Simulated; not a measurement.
# MgF2(110) slab (54 atoms): cost and accuracy of settings

One fixed geometry of MgF2(110) slab (54 atoms) is solved on a ladder of settings. A setting counts as converged where the r.m.s. difference of forces stays under 1 % of the r.m.s. force.

Method: Kohn-Sham DFT, PBE, PAW (set soft_2), plane waves.

## Step 1: Starting point

The cell holds 54 atoms: 18 Mg and 36 F. Cell: a = 9.156 Å, b = 6.535 Å, c = 19.110 Å, α = 90.0°, β = 90.0°, γ = 90.0°. It derives from MgF2 (rutile). Rutile MgF2 (cell 4.621, 4.621, 3.052, 90, 90, 90), (110) slab of 3 repeat layers, 3 x 1 surface cells, 10 Å of vacuum; atoms within 2.94 Å of the bottom held; not relaxed, displaced by a Gaussian of 0.02 Å. Vacuum lies along c.

## Step 2: Plane-wave single point

The first run fixes the reference, at a cutoff of 420 eV.

File input.yaml:

```yaml
crystal:
  lattice:
    - [9.156, 0.0, 0.0]
    - [0.0, 6.53508, 0.0]
    - [0.0, 0.0, 19.1099]
  atoms:
    - { symbol: Mg, position: [0.99768, 0.00171, 0.33108] }
    - { symbol: Mg, position: [0.16658, 0.50062, 0.33005] }
    - { symbol: F, position: [0.99797, 0.49834, 0.26038] }
    - { symbol: F, position: [0.99794, 0.50184, 0.39557] }
    - { symbol: F, position: [0.16495, 0.80326, 0.32861] }
    - { symbol: F, position: [0.16733, 0.19782, 0.32991] }
    - { symbol: Mg, position: [0.99921, 0.50414, 0.50172] }
    - { symbol: Mg, position: [0.16657, 0.99758, 0.49989] }
    - { symbol: F, position: [0.99945, 0.99893, 0.43316] }
    - { symbol: F, position: [0.00183, 0.99178, 0.56699] }
    - { symbol: F, position: [0.16749, 0.30337, 0.50186] }
    - { symbol: F, position: [0.16586, 0.69722, 0.50139] }
    - { symbol: Mg, position: [0.00059, 0.00732, 0.67029] }
    - { symbol: Mg, position: [0.16644, 0.49512, 0.67022] }
    - { symbol: F, position: [0.00141, 0.50103, 0.60484] }
    - { symbol: F, position: [0.99702, 0.49836, 0.73882] }
    - { symbol: F, position: [0.16726, 0.80296, 0.67234] }
    - { symbol: F, position: [0.16415, 0.19601, 0.66928] }
    - { symbol: Mg, position: [0.33289, 0.99911, 0.33016] }
    - { symbol: Mg, position: [0.50293, 0.50257, 0.32817] }
    - { symbol: F, position: [0.33022, 0.49957, 0.26365] }
    - { symbol: F, position: [0.33214, 0.50006, 0.39778] }
    - { symbol: F, position: [0.50229, 0.80165, 0.32932] }
    - { symbol: F, position: [0.4976, 0.1998, 0.32963] }
    - { symbol: Mg, position: [0.33219, 0.50167, 0.49996] }
    - { symbol: Mg, position: [0.50064, 0.9965, 0.49923] }
    - { symbol: F, position: [0.33401, 0.00364, 0.4312] }
    - { symbol: F, position: [0.32953, 0.00039, 0.56819] }
    - { symbol: F, position: [0.4965, 0.29645, 0.49993] }
    - { symbol: F, position: [0.50166, 0.69928, 0.49911] }
    - { symbol: Mg, position: [0.33093, 0.00025, 0.67112] }
    - { symbol: Mg, position: [0.50246, 0.50596, 0.66986] }
    - { symbol: F, position: [0.33333, 0.50053, 0.60492] }
    - { symbol: F, position: [0.33196, 0.49261, 0.73883] }
    - { symbol: F, position: [0.49686, 0.80449, 0.67219] }
    - { symbol: F, position: [0.50312, 0.20043, 0.66928] }
    - { symbol: Mg, position: [0.66873, 0.00264, 0.3295] }
    - { symbol: Mg, position: [0.83243, 0.49627, 0.33006] }
    - { symbol: F, position: [0.66574, 0.49876, 0.26099] }
    - { symbol: F, position: [0.66665, 0.49791, 0.39647] }
    - { symbol: F, position: [0.83448, 0.80257, 0.32893] }
    - { symbol: F, position: [0.83233, 0.20167, 0.32847] }
    - { symbol: Mg, position: [0.6662, 0.50437, 0.50094] }
    - { symbol: Mg, position: [0.83239, 0.00132, 0.50159] }
    - { symbol: F, position: [0.66634, 0.0012, 0.43321] }
    - { symbol: F, position: [0.66589, 0.99906, 0.56705] }
    - { symbol: F, position: [0.83532, 0.298, 0.49953] }
    - { symbol: F, position: [0.837, 0.69359, 0.50187] }
    - { symbol: Mg, position: [0.66721, 0.99615, 0.6721] }
    - { symbol: Mg, position: [0.8308, 0.49701, 0.67236] }
    - { symbol: F, position: [0.66544, 0.49848, 0.6038] }
    - { symbol: F, position: [0.66475, 0.49673, 0.73793] }
    - { symbol: F, position: [0.83774, 0.80457, 0.67322] }
    - { symbol: F, position: [0.83619, 0.19427, 0.67112] }
kpoints:
  mp_grid: { grid: [1, 2, 1] }
hamiltonian:
  xc: pbe
scf:
  occupations: { method: fixed }
output:
  forces: true
  populations: true
  dos:
    method: { smearing: { sigma: 0.08 } }
    de: 0.1
    projected: { site_lists: { F: [F], Mg: [Mg] } }
  eigenvalues: true
  write_density: true
  write_potential: true
  volumetric_format: npy
```

The run is started by

```console
$ dft run input.yaml --threads 8 --pin off --max-ram 15872MiB --backend cpu --events-out ev --progress --plain --runs-dir out
```

Numbers of over 12 decimals in the logs are rounded to 6 here.

The log of the run:

```text
Engine: dft, x86_64-unknown-linux-gnu
Pseudopotentials: kind: paw
Pseudopotential: Mg, paw, valence charge 10, recommended cutoff 420 eV (normal), Mg.paw
Pseudopotential: F, paw, valence charge 7, recommended cutoff 420 eV (normal), F.paw
Functional definition: PBE
  parameter kappa = 0.804
  parameter beta = 0.066725
  exchange = pbe_x(kappa = kappa, mu = beta*pi^2/3)
  correlation = pbe_c(beta = beta)
Crystal: 54 atoms, lattice volume = 1143.445 Å³
Basis set: ecut = 420 eV, 22341 PW (Γ), exchange–correlation on 128×90×256 points (8 copies of the dense FFT grid, shifted against one another)
Bands: 270, of which v1, the nominal top of the filled ones, is band 216 counted from 1 (215 counted from 0)
Symmetry: 1 space group operations
Space group: P1 (ITA 1), of the structure as read, at distance tolerance 1.0e-4 Å
k-points: 2
Non-local potential: Mg, projectors of the file, l = 0: 3, l = 1: 2, l = 2: 1
Non-local potential: F, projectors of the file, l = 0: 2, l = 1: 2, l = 2: 1
PAW form: soft (Blöchl's): semilocal exchange-correlation on the pseudo side does not see the compensation charge
PAW one-centre angular grid: Mg, 110 points (default); XC on 64 Gauss nodes
PAW one-centre angular grid: F, 110 points (default); XC on 64 Gauss nodes
Initial density: superposition of atomic densities (neutral atoms: chi_scale 0, normalization atom), corrected by the library's trained network
Initial wavefunctions: pseudopotential atomic-orbital guess
Functional: x = pbe(κ = 0.804, μ = 0.219515), c = pbe(β = 0.066725)
SCF iter   1: F=—  HF=-63813.352408 eV  |F-HF|=—  |Δ(HF+E_count)|=         —  Δρ=2.08e-3  dr2=9.68e-2  ethr=1.77e-3  ⟨swp⟩=5.0  Hψ=1801  notcnv=0  defer=104
preconditioner: auto → Resta (q_TF=auto, 2.320 Å⁻¹)  ε∞=2.1  [insulator: Δε(μ)=4.626 eV  Ē_g=17.947 eV  n_scr=244 (ndim 8)  ℏωp=18.6 eV  f_vac=0.479  ε∞_Penn≈2.1  vacuum switching on, ρ_ref=2.3e-2 e/Å³]
SCF iter   2: F=—  HF=-63813.359493 eV  |F-HF|=—  |Δ(HF+E_count)|=   7.08e-3  Δρ=1.43e-3  dr2=2.04e-2  ethr=2.24e-5  ⟨swp⟩=3.0  Hψ=918  notcnv=0  defer=104
SCF iter   3: F=—  HF=-63813.357526 eV  |F-HF|=—  |Δ(HF+E_count)|=   1.97e-3  Δρ=4.12e-4  dr2=4.76e-3  ethr=4.72e-6  ⟨swp⟩=3.0  Hψ=713  notcnv=0  defer=104
SCF iter   4: F=—  HF=-63813.356933 eV  |F-HF|=—  |Δ(HF+E_count)|=   5.93e-4  Δρ=1.41e-4  dr2=1.49e-4  ethr=1.10e-6  ⟨swp⟩=3.0  Hψ=694  notcnv=0  defer=104
SCF iter   5: F=—  HF=-63813.356939 eV  |F-HF|=—  |Δ(HF+E_count)|=   6.41e-6  Δρ=8.87e-5  dr2=4.93e-5  ethr=3.44e-8  ⟨swp⟩=3.0  Hψ=751  notcnv=0  defer=104
SCF iter   6: F=—  HF=-63813.357372 eV  |F-HF|=—  |Δ(HF+E_count)|=   4.32e-4  Δρ=2.16e-5  dr2=2.65e-6  ethr=1.14e-8  ⟨swp⟩=2.0  Hψ=972  notcnv=0  defer=104
SCF iter   7: F=—  HF=-63813.357373 eV  |F-HF|=—  |Δ(HF+E_count)|=   1.57e-6  Δρ=8.92e-6  dr2=4.72e-7  ethr=6.13e-10  ⟨swp⟩=2.0  Hψ=850  notcnv=0  defer=104
SCF iter   8: F=—  HF=-63813.357374 eV  |F-HF|=—  |Δ(HF+E_count)|=   3.85e-7  Δρ=5.07e-6  dr2=1.50e-7  ethr=2.31e-11  ⟨swp⟩=25.5  Hψ=5510  notcnv=0
SCF iter   9: F=-63813.357374 eV  HF=-63813.357374 eV  |F-HF|=4.05e-9  |Δ(HF+E_count)|=   1.71e-8  Δρ=1.49e-6  dr2=1.35e-8  ethr=2.31e-11  ⟨swp⟩=12.0  Hψ=3827  notcnv=0
SCF 1 converged in 9 iterations: F = -63813.357374 eV  dr2 = 1.35e-8
  greatest PAW one-centre occupation: 1.000 electrons in one spin orbital (limit 2), on the Mg atom at site 37 (counted from 0), in its partial waves of l = 0
WARN: The output density's exchange-correlation potential varies sharply where the density is thin. Do not read a vacuum level from v_tot or v_xc, or from such a field of the output density. On a cell that repeats whose density bears no net charge and no dipole along the vacuum's axis use v_es (v_loc + v_h of the components); [...]
SCF converged after 9 iterations
Free energy (F): -63813.357374 eV
Harris-Foulkes:  -63813.357374 eV  (|F-HF|=4.05e-9)
Internal energy: -63813.357374 eV  (E = F + TS)
E sigma→0 (E₀):  -63813.357374 eV
Fermi energy:    -1.739489 eV
--- Per-component energies (eV) ---
  E_band       = -9819.772484
  E_kinetic    = 8874.278703
  E_local      = -270723.314833  (includes V_loc(G=0)·N_el)
  E_nonlocal   = 4353.714835
  E_hartree    = 127477.292300
  E_xc         = -3423.833244
  E_vxc        = -4392.807056  (∫ρ·V_xc dr)
  E_paw        = -12489.503358  (= ΣΔE_a)
  E_vpaw       = -2886.315669  (= ΣTr[D̂ρ^β])
  E_aug_tail   = 0.074840  (compensation charges beyond the density's cutoff)
  E_ewald      = 82117.933384
  E_smearing   = -0.000000  (= −TS)
  E_closure    = -0.000000  (closes the sum)
  Σ components = -63813.357374   (vs F -63813.357374, Δ=0.00e0)
--- Forces (eV/Å), atoms counted from 1 ---
  atom   1  Mg     0.31953935     0.00806825     0.47159816
  atom   2  Mg    -0.18315291    -0.04510849    -1.54785394
  atom   3  F      0.05788100    -0.02076044     0.83164687
  atom   4  F      0.11409742    -0.01947337     0.82416708
  atom   5  F      0.01935514     0.92167378    -0.31144260
  atom   6  F     -0.15752278    -0.92372488    -0.35595622
  atom   7  Mg     0.27475946    -0.44232174    -0.24385455
  atom   8  Mg     0.08547150     0.27675343    -0.04228884
  atom   9  F     -0.06239565    -0.00142671    -0.04675302
  atom  10  F     -0.15933183     0.13712096     0.22126594
  atom  11  F     -0.19027913    -0.11799564    -0.06773115
  atom  12  F      0.10273322     0.09309242    -0.10494486
  atom  13  Mg     0.12220512    -0.58199120    -0.66395635
  atom  14  Mg     0.01026673     0.41170658     1.75902911
[...]
atom  53  F     -0.30398642     0.68377064     0.30895998
  atom  54  F     -0.33800793    -0.61324513     0.32674290
  max |Σ_I F_I| component: 4.76e-4 eV/Å
--- Band table (eV) ---
  k-point 0: bands = ["-75.5177", "-75.4085", "-75.3255", "-75.2607", [... 254 levels ...], "10.1325", "10.1937", "10.2520", "10.2964", "10.3087", "10.3471", "10.4883", "10.6459", "10.6793", "10.7044", "10.7533", "10.8033"]
  k-point 1: bands = ["-75.5177", "-75.4085", "-75.3255", "-75.2607", [... 254 levels ...], "10.4402", "10.4614", "10.5197", "10.5759", "10.6363", "10.6663", "10.7339", "10.8271", "10.8590", "10.9594", "11.0185", "11.0914"]
--- Löwdin populations: 54 sites ---
  site symbol       q [e]
     0     Mg      8.3163
     1     Mg      8.3410
     2      F      7.7912
[...]
53      F      7.7776
  spilling = 0.004332 (of n_electrons = 432.000000)
```

The job ended after 4.7 s (8 threads of AMD EPYC 9R45, shared host; peak memory 2.8 GiB; 34 s of CPU time).

The program notes that the exchange-correlation potential is rough where the density is thin.

Numbers from this run:

| Quantity | Value |
| --- | --- |
| free energy | -63813.3574 eV |
| free energy per atom | -1181.7288 eV/atom |
| SCF cycles | 9 |
| r.m.s. force component | 0.4984 eV/Å |
| longest force | 1.862 eV/Å |
| Fermi energy | -1.739 eV |
| gap (highest filled to lowest empty level) | 4.825 eV |
| potential in mid-vacuum, over the Fermi level | 8.022 eV |
| potential 4.5 Å over the upper face | 8.015 eV |
| potential 4.5 Å under the lower face | 8.031 eV |
| spilling of the projection | 0.004332 |

The r.m.s. force component of 0.50 eV/Å sets the scale for the differences below.

## Step 3: JTH PAW set (1500 eV)

Another set of potentials is tried, to see how much of the result hangs on them. Both sets freeze the same number of core electrons. Besides, the cutoff goes from 420 to 1500 eV.

This step: Kohn-Sham DFT, PBE, PAW (jth set), plane waves.

input.yaml: that of step 2 with these lines changed.

```diff
@@ -11,2 +11,3 @@
   xc: pbe
+  pseudopotentials: { kind: paw, source: jth }
 scf:
@@ -21,4 +22 @@
   eigenvalues: true
-  write_density: true
-  write_potential: true
-  volumetric_format: npy
```

The log of the run:

```text
Warning: <dir> the checks of this Mg dataset prove no rule for summing its radial tables, as where they were carried onto another mesh than they were made on, and Gregory's rule is taken, under which a leading mesh point left out moves its sums only by what lay on the interval it spanned. [...]
Warning: <dir> the checks of this F dataset prove no rule for summing its radial tables, as where they were carried onto another mesh than they were made on, and Gregory's rule is taken, under which a leading mesh point left out moves its sums only by what lay on the interval it spanned. [...]
[...]
Crystal: 54 atoms, lattice volume = 1143.445 Å³
Basis set: ecut = 1500 eV, 150861 PW (Γ), exchange–correlation on 240×180×486 points (8 copies of the dense FFT grid, shifted against one another)
Bands: 270, of which v1, the nominal top of the filled ones, is band 216 counted from 1 (215 counted from 0)
Symmetry: 1 space group operations
[...]
k-points: 2
[...]
SCF iter   1: F=—  HF=-63840.999801 eV  |F-HF|=—  |Δ(HF+E_count)|=         —  Δρ=9.01e-2  dr2=8.64e1  ethr=3.10e-3  ⟨swp⟩=5.0  Hψ=1948  notcnv=0  defer=104
[...]
SCF iter   9: F=—  HF=-63813.544418 eV  |F-HF|=—  |Δ(HF+E_count)|=   2.68e-6  Δρ=6.66e-6  dr2=3.09e-7  ethr=4.51e-10  ⟨swp⟩=2.0  Hψ=736  notcnv=0  defer=104
SCF iter  10: F=-63813.544418 eV  HF=-63813.544418 eV  |F-HF|=1.60e-8  |Δ(HF+E_count)|=   8.39e-9  Δρ=2.15e-6  dr2=3.17e-8  ethr=2.31e-11  ⟨swp⟩=28.0  Hψ=4901  notcnv=0
SCF 1 converged in 10 iterations: F = -63813.544418 eV  dr2 = 3.17e-8
[...]
SCF converged after 10 iterations
the last check of whether an eigenvalue changes by more than its tolerance under the output density was not made (no_room)
Free energy (F): -63813.544418 eV
[...]
Internal energy: -63813.544418 eV  (E = F + TS)
E sigma→0 (E₀):  -63813.544418 eV
Fermi energy:    -1.482619 eV
[...]
Σ components = -63813.544418   (vs F -63813.544418, Δ=0.00e0)
--- Forces (eV/Å), atoms counted from 1 ---
  atom   1  Mg     0.32007492     0.00947659     0.45535572
  atom   2  Mg    -0.18520451    -0.04534511    -1.54871071
  atom   3  F      0.05853966    -0.02087953     0.81563545
  atom   4  F      0.11494113    -0.01912063     0.82856823
[...]
atom  54  F     -0.33903141    -0.60829132     0.32847837
  max |Σ_I F_I| component: 4.07e-6 eV/Å
--- Band table (eV) ---
[...]
--- Löwdin populations: 54 sites ---
  site symbol       q [e]
     0     Mg      8.8489
     1     Mg      8.9733
     2      F      7.5593
[...]
53      F      7.4972
  spilling = 0.002441 (of n_electrons = 432.000000)
```

Wall time 25 s (8 threads); peak memory 14 GiB; 3.1 min of CPU time.

Notices of the run: radial quadrature taken.

Keys that differ from the reference: hamiltonian.pseudopotentials.kind = "paw" and hamiltonian.pseudopotentials.source = "jth".

Forces differ from the reference by 4.9 meV/Å r.m.s., 0.98 % of their size; the gap by -0.021 eV. It took 25 s and 10 cycles; the reference's time can't be set against it, since the two runs asked for unlike analyses.

## Step 4: Dispersion D3(BJ)

Semilocal functionals miss long-range dispersion, so a term for it is added. Such a term doesn't depend on the density, so the levels stay.

This step: Kohn-Sham DFT, PBE+D3(BJ), PAW (set soft_2), plane waves.

input.yaml, the sections that differ from step 3:

```yaml
hamiltonian:
  xc: pbe
  dispersion: d3bj
output:
  forces: true
  populations: true
  dos:
    method: { smearing: { sigma: 0.15 } }
    de: 0.1
    projected: { site_lists: { F: [F], Mg: [Mg] } }
  eigenvalues: true
# crystal, kpoints, scf: as in step 3
```

The log of the run:

```text
[...]
Crystal: 54 atoms, lattice volume = 1143.445 Å³
Basis set: ecut = 420 eV, 22341 PW (Γ), exchange–correlation on 128×90×256 points (8 copies of the dense FFT grid, shifted against one another)
Bands: 270, of which v1, the nominal top of the filled ones, is band 216 counted from 1 (215 counted from 0)
Symmetry: 1 space group operations
[...]
k-points: 2
[...]
SCF iter   1: F=—  HF=-63819.673613 eV  |F-HF|=—  |Δ(HF+E_count)|=         —  Δρ=2.08e-3  dr2=9.68e-2  ethr=1.77e-3  ⟨swp⟩=5.0  Hψ=1801  notcnv=0  defer=104
[...]
SCF iter   8: F=—  HF=-63819.678579 eV  |F-HF|=—  |Δ(HF+E_count)|=   3.85e-7  Δρ=5.07e-6  dr2=1.50e-7  ethr=2.31e-11  ⟨swp⟩=20.5  Hψ=3679  notcnv=0
SCF iter   9: F=-63819.678579 eV  HF=-63819.678579 eV  |F-HF|=3.90e-9  |Δ(HF+E_count)|=   1.71e-8  Δρ=1.48e-6  dr2=1.35e-8  ethr=2.31e-11  ⟨swp⟩=7.0  Hψ=2024  notcnv=0
SCF 1 converged in 9 iterations: F = -63819.678579 eV  dr2 = 1.35e-8
[...]
SCF converged after 9 iterations
Free energy (F): -63819.678579 eV
[...]
Internal energy: -63819.678579 eV  (E = F + TS)
E sigma→0 (E₀):  -63819.678579 eV
Fermi energy:    -1.739489 eV
[...]
Σ components = -63819.678579   (vs F -63819.678579, Δ=0.00e0)
--- Forces (eV/Å), atoms counted from 1 ---
  atom   1  Mg     0.31915466     0.00758523     0.54862891
  atom   2  Mg    -0.18336292    -0.04513527    -1.46854215
  atom   3  F      0.05765927    -0.02070935     0.85598328
  atom   4  F      0.11414378    -0.01942431     0.83694692
[...]
atom  54  F     -0.33787631    -0.60903609     0.30272101
  max |Σ_I F_I| component: 4.77e-4 eV/Å
--- Band table (eV) ---
[...]
--- Löwdin populations: 54 sites ---
  site symbol       q [e]
     0     Mg      8.3163
     1     Mg      8.3410
     2      F      7.7912
[...]
53      F      7.7776
  spilling = 0.004332 (of n_electrons = 432.000000)
```

The job ended after 4.3 s (8 threads; peak memory 2.8 GiB).

Forces differ from the reference by 23 meV/Å r.m.s., 4.6 % of their size.

## Step 5: Functional BLYP

BLYP pairs Becke exchange with LYP correlation, a common choice for molecules and liquids; it tends to underbind solids.

This step: Kohn-Sham DFT, BLYP, PAW (set soft_2), plane waves.

input.yaml: that of step 4 with these lines changed.

```diff
@@ -10,4 +10,3 @@
 hamiltonian:
-  xc: pbe
-  dispersion: d3bj
+  xc: blyp
 scf:
@@ -18,3 +17,3 @@
   dos:
-    method: { smearing: { sigma: 0.15 } }
+    method: { smearing: { sigma: 0.1 } }
     de: 0.1
```

The log of the run:

```text
[...]
Crystal: 54 atoms, lattice volume = 1143.445 Å³
Basis set: ecut = 420 eV, 22341 PW (Γ), exchange–correlation on 128×90×256 points (8 copies of the dense FFT grid, shifted against one another)
Bands: 270, of which v1, the nominal top of the filled ones, is band 216 counted from 1 (215 counted from 0)
Symmetry: 1 space group operations
[...]
k-points: 2
[...]
SCF iter   1: F=—  HF=-63964.628613 eV  |F-HF|=—  |Δ(HF+E_count)|=         —  Δρ=8.07e-3  dr2=3.65e-1  ethr=1.77e-3  ⟨swp⟩=5.0  Hψ=1795  notcnv=0  defer=104
[...]
SCF iter   7: F=—  HF=-63964.532874 eV  |F-HF|=—  |Δ(HF+E_count)|=   1.97e-6  Δρ=8.36e-6  dr2=3.69e-7  ethr=7.61e-10  ⟨swp⟩=2.0  Hψ=867  notcnv=0  defer=104
SCF iter   8: F=-63964.532874 eV  HF=-63964.532874 eV  |F-HF|=5.28e-8  |Δ(HF+E_count)|=   9.84e-8  Δρ=3.65e-6  dr2=7.76e-8  ethr=2.31e-11  ⟨swp⟩=20.5  Hψ=3600  notcnv=0
SCF 1 converged in 8 iterations: F = -63964.532874 eV  dr2 = 7.76e-8
[...]
SCF converged after 8 iterations
Free energy (F): -63964.532874 eV
[...]
Internal energy: -63964.532874 eV  (E = F + TS)
E sigma→0 (E₀):  -63964.532874 eV
Fermi energy:    -1.615267 eV
[...]
Σ components = -63964.532874   (vs F -63964.532874, Δ=0.00e0)
--- Forces (eV/Å), atoms counted from 1 ---
  atom   1  Mg     0.32067925     0.00617233     0.46296863
  atom   2  Mg    -0.18062436    -0.04547391    -1.58895390
  atom   3  F      0.05913707    -0.02043357     0.77988655
  atom   4  F      0.11563191    -0.01989907     0.84222562
[...]
atom  54  F     -0.33753528    -0.60060622     0.35059249
  max |Σ_I F_I| component: 1.65e-3 eV/Å
--- Band table (eV) ---
[...]
--- Löwdin populations: 54 sites ---
  site symbol       q [e]
     0     Mg      8.3162
     1     Mg      8.3394
     2      F      7.7934
[...]
53      F      7.7783
  spilling = 0.004253 (of n_electrons = 432.000000)
```

Run time: 3.8 s. Hardware: 8 threads; peak memory 2.7 GiB; 28 s of CPU time.

Forces differ from the reference by 16 meV/Å r.m.s., 3.2 % of their size; the gap by -0.0053 eV.

(Continued in part 2 of 4.)

[Logs are printed without paths, hosts, clocks, repeated set-up lines and the standing remarks that a program may print on its own settings, such as how far it seeks lower states.]

[Hosts, paths, dates, database ids (printed as entryN), source tags and the programs' standing remarks are cut or masked in the printed files.]
